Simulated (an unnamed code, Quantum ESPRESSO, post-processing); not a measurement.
# 1T-HfS2, layer by layer, part 2 of 2

Aim: screening, gap and ionisation potential of 1T-HfS2 against the number of layers.

Quantum ESPRESSO 7.5; plane-wave DFT, vdW-DF-cx, GBRV ultrasoft pseudopotentials made under PBE; geometry by the unnamed code with PAW datasets.

So far. Step 7 (Band structure, 1 layer: no field): Along this path the valence top lies at Γ and the conduction bottom at M. Step 13 (Electrostatic potential, 2 layers): The slope in the vacuum is 0.100 eV/Å for an applied 0.10 V/Å, as it should be.

## (14) Band structure, 2 layers: no field

n2.f0.bands.in reads:

```
&control
  prefix = 'n2.f0.bands'
  outdir = './out'
  pseudo_dir = './pseudo'
  calculation = 'bands'
  tefield = .true.
  dipfield = .true.
/
&system
  ibrav = 0
  nat = 6
  ntyp = 2
  ecutwfc = 40
  ecutrho = 200
  input_dft = 'vdw-df-cx'
  occupations = 'smearing'
  smearing = 'fd'
  degauss = 0.004
  edir = 3
  emaxpos = 0.97
  eopreg = 0.04
  eamp = 0.0
  nbnd = 28
/
&electrons
  conv_thr = 1e-07
  mixing_beta = 0.4
  electron_maxstep = 120
  mixing_mode = 'local-TF'
/
ATOMIC_SPECIES
  S   32.0600  s_pbe_v1.4.uspp.F.UPF
  Hf  178.4900  hf_pbe_v1.uspp.F.UPF
CELL_PARAMETERS angstrom
  3.61140426985829 -0.00000000000000 0.00000000000000
  -1.80570213492914 3.12756784103287 0.00000000000000
  0.00000000000000 0.00000000000000 26.72431838150000
ATOMIC_POSITIONS crystal
  S   0.666666666667 0.333333333333 0.337253836045
  Hf  -0.000000000000 -0.000000000000 0.391818582319
  S   0.333333333333 0.666666666667 0.446280797421
  S   0.666666666667 0.333333333333 0.553719202127
  Hf  0.000000000000 0.000000000000 0.608181417277
  S   0.333333333333 0.666666666667 0.662746164811
K_POINTS crystal_b
4
  0.0000000000 0.0000000000 0.0000000000 12
  0.5000000000 0.0000000000 0.0000000000 12
  0.3333333333 0.3333333333 0.0000000000 12
  0.0000000000 0.0000000000 0.0000000000 1
```

Command:

```console
> cp -r out/n2.f0.save out/n2.f0.bands.save
> cp out/n2.f0.xml out/n2.f0.bands.xml
> OMP_NUM_THREADS=1 mpirun -n 4 pw.x -nk 4 -in n2.f0.bands.in > n2.f0.bands.out
```

This step gave:

* dipole along the normal: -4.16e-5 e·Å
* valence top, on the run's zero: -0.4013 eV
* conduction bottom, on the run's zero: 0.7000 eV
* gap by band count: 1.101 eV

Band numbers count within the set of bands kept for display. The electronic bands at the labelled points (eV, zero at the highest filled level of the SCF mesh; v1 is the highest filled band, c1 the lowest empty one):

| point | v4 | v3 | v2 | v1 | c1 | c2 | c3 | c4 |
| --- | --- | --- | --- | --- | --- | --- | --- | --- |
| Γ | -0.09 | -0.09 | 0.00 | 0.00 | 1.98 | 1.98 | 2.00 | 2.00 |
| halfway | -1.01 | -0.88 | -0.79 | -0.42 | 1.55 | 1.59 | 3.25 | 3.30 |
| M | -1.65 | -1.17 | -1.05 | -1.01 | 1.10 | 1.18 | 4.09 | 4.10 |
| halfway | -2.10 | -1.85 | -1.55 | -1.27 | 1.92 | 2.08 | 3.84 | 3.86 |
| K | -2.03 | -1.84 | -1.83 | -1.70 | 2.70 | 2.81 | 3.42 | 3.42 |
| halfway | -1.64 | -1.61 | -0.72 | -0.58 | 2.24 | 2.36 | 2.50 | 2.69 |
| Γ | -0.09 | -0.09 | 0.00 | 0.00 | 1.98 | 1.98 | 2.00 | 2.00 |

Along this path the valence top lies at Γ and the conduction bottom at M.

## (15) Polarisability from the dipole between 0 and 0.1 V/A, 2 layers

This step gave:

```
polarisability a cell      : 8.611 Å³
sheet polarisability 4πα/A : 9.580 Å
```

Change of the potential energy, second field less first against z:

z (Å), change of the potential energy, second field less first (eV) and a bar from the least value:
```
        0     -0.429 #######
        1     -0.757 
        2     -0.657 ##
        3     -0.557 ####
        4     -0.457 ######
        5     -0.357 ########
        6     -0.258 ##########
        7     -0.162 ############
        8     -0.085 ##############
        9     -0.060 ###############
       10     -0.055 ###############
       11     -0.046 ###############
       12     -0.041 ###############
       13     -0.017 ###############
       14      0.028 ################
       15      0.043 #################
       16      0.048 #################
       17      0.056 #################
       18      0.063 #################
       19      0.102 ##################
       20      0.188 ####################
       21      0.285 ######################
       22      0.385 ########################
       23      0.485 ##########################
       24      0.585 ############################
       25      0.685 ##############################
       26      0.661 #############################
```

## (16) Relaxation with the unnamed code, 3 layers

Level of this step: plane-wave DFT, PBE-D3(BJ), unnamed-code PAW (unnamed code).

System of this step: 1T-HfS2, 3 layers, AA stacking. The cell holds 9 atoms: 6 S and 3 Hf. Cell: a = 3.640 Å, b = 3.640 Å, c = 33.236 Å, α = 90.0°, β = 90.0°, γ = 120.0°. It derives from HfS2. Vacuum lies along c.

input.yaml reads:

```yaml
crystal:
  lattice:
    - [3.64, 0.0, 0.0]
    - [-1.82, 3.1523324698, 0.0]
    - [0.0, 0.0, 33.2364775722]
  atoms:
    - { symbol: S, position: [0.6666666667, 0.3333333333, 0.2557431058] }
    - { symbol: Hf, position: [0.0, 0.0, 0.3040659039] }
    - { symbol: S, position: [0.3333333333, 0.6666666667, 0.352388702] }
    - { symbol: S, position: [0.6666666667, 0.3333333333, 0.4516772019] }
    - { symbol: Hf, position: [0.0, 0.0, 0.5] }
    - { symbol: S, position: [0.3333333333, 0.6666666667, 0.5483227981] }
    - { symbol: S, position: [0.6666666667, 0.3333333333, 0.647611298] }
    - { symbol: Hf, position: [0.0, 0.0, 0.6959340961] }
    - { symbol: S, position: [0.3333333333, 0.6666666667, 0.7442568942] }
kpoints:
  mp_grid: { grid: [12, 12, 1] }
hamiltonian:
  xc: pbe
  dispersion: d3bj
scf:
  occupations: { method: fermi_dirac, width: 0.05 }
  convergence: { dr2_threshold: 1.0e-08 }
efield:
  axis: 3
  dipole_correction: true
  ramp_position: 0.97
  ramp_width: 0.04
relax:
  f_tol: 0.01
  cell: { fix: [c, alpha, beta] }
output:
  write_potential: true
  write_density: true
  volumetric_format: npy
```

Command:

```console
> dft run input.yaml --threads 4 --pin off --max-ram 8192MiB --backend cpu --events-out ev --progress --plain --runs-dir out
```

Elapsed: 1.7 min, on 4 threads; peak memory 1.1 GiB; 6.1 min of CPU time.

Relaxation path:

| step | energy less that of the first step (eV) | largest force component (eV/Å) | pressure (GPa) | volume (Å³) |
| --- | --- | --- | --- | --- |
| 1 | 0.0000 | 1.7522 | -5.02 | 381.37 |
| 2 | -0.7579 | 0.6552 | 1.55 | 372.48 |
| 3 | -0.8809 | 0.0999 | -0.52 | 376.25 |
| 4 | -0.9281 | 0.0880 | -0.34 | 374.31 |
| 5 | -0.9642 | 0.0311 | -0.16 | 374.58 |
| 6 | -0.9808 | 0.0309 | -0.03 | 374.63 |
| 7 | -0.9810 | 0.0013 | -0.01 | 375.05 |
| 8* | -0.9805 | 0.0012 | 0.00 | 375.05 |

Relaxation steps marked * repeat the geometry before them on a plane-wave basis chosen anew for their cell, so energy and pressure can jump there.

Forces are held to the 6 operations that the run works with; a distortion that breaks them can't arise in this run.

| cell as run | before | after | change |
| --- | --- | --- | --- |
| a (Å) | 3.640 | 3.610 | -0.8 % |
| b (Å) | 3.640 | 3.610 | -0.8 % |

The atoms that moved most (Å, along periodic axes as changes of fractional coordinates times the final cell, across vacuum about the mean position):

| atom | dx | dy | dz | length |
| --- | --- | --- | --- | --- |
| S1 | 0.000 | 0.000 | 0.877 | 0.877 |
| S9 | 0.000 | 0.000 | -0.877 | 0.877 |
| Hf2 | 0.000 | 0.000 | 0.730 | 0.730 |
| Hf8 | 0.000 | 0.000 | -0.730 | 0.730 |
| S3 | 0.000 | 0.000 | 0.580 | 0.580 |
| S7 | 0.000 | 0.000 | -0.579 | 0.579 |
| S6 | 0.000 | 0.000 | -0.151 | 0.151 |
| S4 | 0.000 | 0.000 | 0.151 | 0.151 |

Read from the output:

| Item | Value |
| --- | --- |
| free energy | -52593.1970 eV |
| Fermi energy | 2.425 eV |
| gap by band count | 1.090 eV |
| dipole along the normal | -7.87e-6 e·Å |
| vacuum level at the upper face over a Fermi level inside the gap | 5.770 eV |
| vacuum level at the lower face over a Fermi level inside the gap | 5.770 eV |

## (17) Ground state, 3 layers: no field

Level of this step: plane-wave DFT, vdW-DF-cx, GBRV ultrasoft pseudopotentials made under PBE (Quantum ESPRESSO 7.5). input_dft overrides the functional of the files.

n3.f0.in reads:

```
&control
  prefix = 'n3.f0'
  outdir = './out'
  pseudo_dir = './pseudo'
  calculation = 'scf'
  tprnfor = .true.
  tefield = .true.
  dipfield = .true.
/
&system
  ibrav = 0
  nat = 9
  ntyp = 2
  ecutwfc = 40
  ecutrho = 200
  input_dft = 'vdw-df-cx'
  occupations = 'smearing'
  smearing = 'fd'
  degauss = 0.004
  edir = 3
  emaxpos = 0.97
  eopreg = 0.04
  eamp = 0.0
  nbnd = 40
/
&electrons
  conv_thr = 1e-09
  mixing_beta = 0.4
  electron_maxstep = 120
  mixing_mode = 'plain'
/
ATOMIC_SPECIES
  S   32.0600  s_pbe_v1.4.uspp.F.UPF
  Hf  178.4900  hf_pbe_v1.uspp.F.UPF
CELL_PARAMETERS angstrom
  3.60969529050319 0.00000000000000 -0.00000000000000
  -1.80484764525159 3.12608782149681 0.00000000000000
  -0.00000000000000 0.00000000000000 33.23647757220000
ATOMIC_POSITIONS crystal
  S   0.666666666667 0.333333333333 0.282136749949
  Hf  -0.000000000000 -0.000000000000 0.326033546624
  S   0.333333333333 0.666666666667 0.369828261032
  S   0.666666666667 0.333333333333 0.456211435598
  Hf  -0.000000000000 -0.000000000000 0.499990814515
  S   0.333333333333 0.666666666667 0.543770198310
  S   0.666666666667 0.333333333333 0.630181042884
  Hf  0.000000000000 0.000000000000 0.673975607563
  S   0.333333333333 0.666666666667 0.717872343525
K_POINTS automatic
  12 12 1 0 0 0
```

Command:

```console
> OMP_NUM_THREADS=1 mpirun -n 4 pw.x -nk 4 -in n3.f0.in > n3.f0.out
```

This step gave:

- free energy: -8423.6008 eV
- Fermi energy: 1.379 eV
- dipole along the normal: 2.08e-5 e·Å
- valence top, on the run's zero: 0.8543 eV
- conduction bottom, on the run's zero: 1.918 eV
- gap by band count: 1.064 eV

## (18) Potential by pp.x, 3 layers

n3.f0.pot.in reads:

```
&inputpp
  prefix = 'n3.f0'
  outdir = './out'
  filplot = 'n3.f0.pot.dat'
  plot_num = 11
/
```

Command:

```console
> OMP_NUM_THREADS=1 mpirun -n 4 pp.x -in n3.f0.pot.in > n3.f0.pot.out
```

This step gave:

| Quantity | Value |
| --- | --- |
| slope of the potential above | 5.08e-5 eV/Å |
| upper vacuum line continued to the top atoms, over the valence top | 6.439 eV |
| slope of the potential below | -3.95e-5 eV/Å |
| lower vacuum line continued to the bottom atoms, over the valence top | 6.439 eV |
| vacuum level at the upper face over the valence top of the mesh | 6.439 eV |
| vacuum level at the lower face over the valence top of the mesh | 6.439 eV |

## (19) Self-consistent run, 3 layers: field 0.1 V/Å

n3.f1.in, as its differences from the input of step 17:

```diff
@@ -1,3 +1,3 @@
 &control
-  prefix = 'n3.f0'
+  prefix = 'n3.f1'
   outdir = './out'
@@ -22,3 +22,3 @@
   eopreg = 0.04
-  eamp = 0.0
+  eamp = 0.00194469
   nbnd = 40
@@ -30,2 +30,3 @@
   mixing_mode = 'plain'
+  startingpot = 'file'
 /
```

Command:

```console
> cp -r out/n3.f0.save out/n3.f1.save
> OMP_NUM_THREADS=1 mpirun -n 4 pw.x -nk 4 -in n3.f1.in > n3.f1.out
```

Read from the output:

```
free energy                          : -8423.6053 eV
Fermi energy                         : 1.395 eV
dipole along the normal              : 0.08961 e·Å
valence top, on the run's zero       : 0.9403 eV
conduction bottom, on the run's zero : 1.887 eV
gap by band count                    : 0.9471 eV
```

## (20) Electrostatic potential, 3 layers

n3.f1.pot.in reads:

```
&inputpp
  prefix = 'n3.f1'
  outdir = './out'
  filplot = 'n3.f1.pot.dat'
  plot_num = 11
/
```

Command:

```console
> OMP_NUM_THREADS=1 mpirun -n 4 pp.x -in n3.f1.pot.in > n3.f1.pot.out
```

This step gave:

- slope of the potential above: 0.1000 eV/Å
- upper vacuum line continued to the top atoms, over the valence top: 6.378 eV
- slope of the potential below: 0.09995 eV/Å
- lower vacuum line continued to the bottom atoms, over the valence top: 6.366 eV

The slope in the vacuum is 0.100 eV/Å for an applied 0.10 V/Å, as it should be.

## (21) Bands along a path, 3 layers: no field

n3.f0.bands.in, as its differences from the input of step 19:

```diff
@@ -1,7 +1,6 @@
 &control
-  prefix = 'n3.f1'
+  prefix = 'n3.f0.bands'
   outdir = './out'
   pseudo_dir = './pseudo'
-  calculation = 'scf'
-  tprnfor = .true.
+  calculation = 'bands'
   tefield = .true.
@@ -22,3 +21,3 @@
   eopreg = 0.04
-  eamp = 0.00194469
+  eamp = 0.0
   nbnd = 40
@@ -26,7 +25,6 @@
 &electrons
-  conv_thr = 1e-09
+  conv_thr = 1e-07
   mixing_beta = 0.4
   electron_maxstep = 120
-  mixing_mode = 'plain'
-  startingpot = 'file'
+  mixing_mode = 'local-TF'
 /
@@ -49,3 +47,7 @@
   S   0.333333333333 0.666666666667 0.717872343525
-K_POINTS automatic
-  12 12 1 0 0 0
+K_POINTS crystal_b
+4
+  0.0000000000 0.0000000000 0.0000000000 12
+  0.5000000000 0.0000000000 0.0000000000 12
+  0.3333333333 0.3333333333 0.0000000000 12
+  0.0000000000 0.0000000000 0.0000000000 1
```

Command:

```console
> cp -r out/n3.f0.save out/n3.f0.bands.save
> cp out/n3.f0.xml out/n3.f0.bands.xml
> OMP_NUM_THREADS=1 mpirun -n 4 pw.x -nk 4 -in n3.f0.bands.in > n3.f0.bands.out
```

Numbers from this step:

| Property | Result |
| --- | --- |
| dipole along the normal | 2.08e-5 e·Å |
| valence top, on the run's zero | 0.8543 eV |
| conduction bottom, on the run's zero | 1.918 eV |
| gap by band count | 1.064 eV |

Band numbers count within the set of bands kept for display. The electronic bands at the labelled points (eV, zero at the highest filled level of the SCF mesh; v1 is the highest filled band, c1 the lowest empty one):

| point | v4 | v3 | v2 | v1 | c1 | c2 | c3 | c4 |
| --- | --- | --- | --- | --- | --- | --- | --- | --- |
| Γ | -0.05 | -0.05 | 0.00 | 0.00 | 1.96 | 1.96 | 1.99 | 1.99 |
| halfway | -0.87 | -0.86 | -0.62 | -0.35 | 1.53 | 1.56 | 1.59 | 3.23 |
| M | -1.23 | -1.09 | -0.99 | -0.94 | 1.06 | 1.14 | 1.17 | 4.08 |
| halfway | -1.82 | -1.60 | -1.42 | -1.22 | 1.88 | 1.99 | 2.09 | 3.83 |
| K | -1.86 | -1.81 | -1.81 | -1.65 | 2.67 | 2.76 | 2.82 | 3.37 |
| halfway | -1.62 | -0.76 | -0.65 | -0.57 | 2.20 | 2.29 | 2.37 | 2.47 |
| Γ | -0.05 | -0.05 | 0.00 | 0.00 | 1.96 | 1.96 | 1.99 | 1.99 |

Along this path the valence top lies at Γ and the conduction bottom at M.

## (22) Polarisability from the dipole between 0 and 0.1 V/A, 3 layers

This step gave:

- polarisability a cell: 12.90 Å³
- sheet polarisability 4πα/A: 14.37 Å

The change of the potential energy, second field less first by z:

z (Å), change of the potential energy, second field less first (eV) and a bar from the least value:
```
        0     -0.471 #######
        1     -0.843 
        2     -0.743 ##
        3     -0.643 ####
        4     -0.543 #####
        5     -0.443 #######
        6     -0.343 #########
        7     -0.245 ###########
        8     -0.158 ############
        9     -0.113 #############
       10     -0.105 #############
       11     -0.098 #############
       12     -0.093 ##############
       13     -0.080 ##############
       14     -0.036 ###############
       15     -0.010 ###############
       16     -0.004 ###############
       17      0.003 ###############
       18      0.008 ###############
       19      0.026 ################
       20      0.073 #################
       21      0.092 #################
       22      0.097 #################
       23      0.105 #################
       24      0.111 #################
       25      0.143 ##################
       26      0.224 ###################
       27      0.321 #####################
       28      0.421 #######################
       29      0.521 #########################
       30      0.621 ##########################
       31      0.721 ############################
       32      0.821 ##############################
       33     -0.159 ############
```

## (23) The series side by side

All levels:

| level | sheet polarisability (Å) | gap without a field (eV) | vacuum over the valence top of the mesh (eV) |
| --- | --- | --- | --- |
| 1 layer | 4.754 | 1.286 | 6.525 |
| 2 layers | 9.58 | 1.101 | 6.442 |
| 3 layers | 14.37 | 1.064 | 6.439 |

## (24) A check by hand

From 2 to 3 layers, over the growth of the distance between the outermost mean planes: (14.367 − 9.580) Å / 5.783 Å = 0.828 = 1 − 1/ε, so ε = 5.8.

## (25) Outcome

```json
{
  "4πα/A of 1 layer": "4.75 Å",
  "gap along the path, 1 layer": "1.29 eV",
  "Kohn-Sham ionisation potential, 1 layer": "6.52 eV",
  "4πα/A of 2 layers": "9.58 Å",
  "gap along the path, 2 layers": "1.10 eV",
  "Kohn-Sham ionisation potential, 2 layers": "6.44 eV",
  "4πα/A of 3 layers": "14.37 Å",
  "gap along the path, 3 layers": "1.06 eV",
  "Kohn-Sham ionisation potential, 3 layers": "6.44 eV"
}
```

**Reading.** The sheet polarisability 4πα/A grows as 4.75, 9.58 and 14.37 Å for 1, 2 and 3 layers (vdW-DF-cx, GBRV ultrasoft (made under PBE)). The last layer adds 5.78 Å between the outermost mean planes and 4.79 Å of 4πα/A; 1 − 1/ε = 0.828 gives ε = 5.8 along the normal for the stacked crystal at this spacing. The gap runs 1.29, 1.10 and 1.06 eV. The single layer was relaxed under plain PBE (a = 3.652 Å), the stacks with a dispersion correction (a = 3.611 Å for two layers), so the first step mixes stacking with a strain of -1.1 %. The nearest atoms of neighbouring layers lie 3.55 Å apart. With 1 − 1/ε so near one, ε is touchy: 0.1 Å more spacing would give ε = 5.4. One stacking was chosen. The ions are clamped in the field. Semilocal gaps are too small and shrink less with thickness than quasiparticle gaps, which also feel the screening by neighbours. Spin-orbit coupling is left out; depending on the atoms that carry the levels of interest, it can split and shift them by tenths of an eV to an eV or more.

[Logs are printed without paths, hosts, clocks, repeated set-up lines and the standing remarks that a program may print on its own settings, such as how far it seeks lower states.]

[Hosts, paths, dates, database ids (printed as entryN), source tags and the programs' standing remarks are cut or masked in the printed files.]

[Maps of the electrostatic potential energy from the unnamed code leave out the sawtooth potential of an applied field or a dipole correction, so their vacuum need not be flat; planar profiles and work functions include it.]
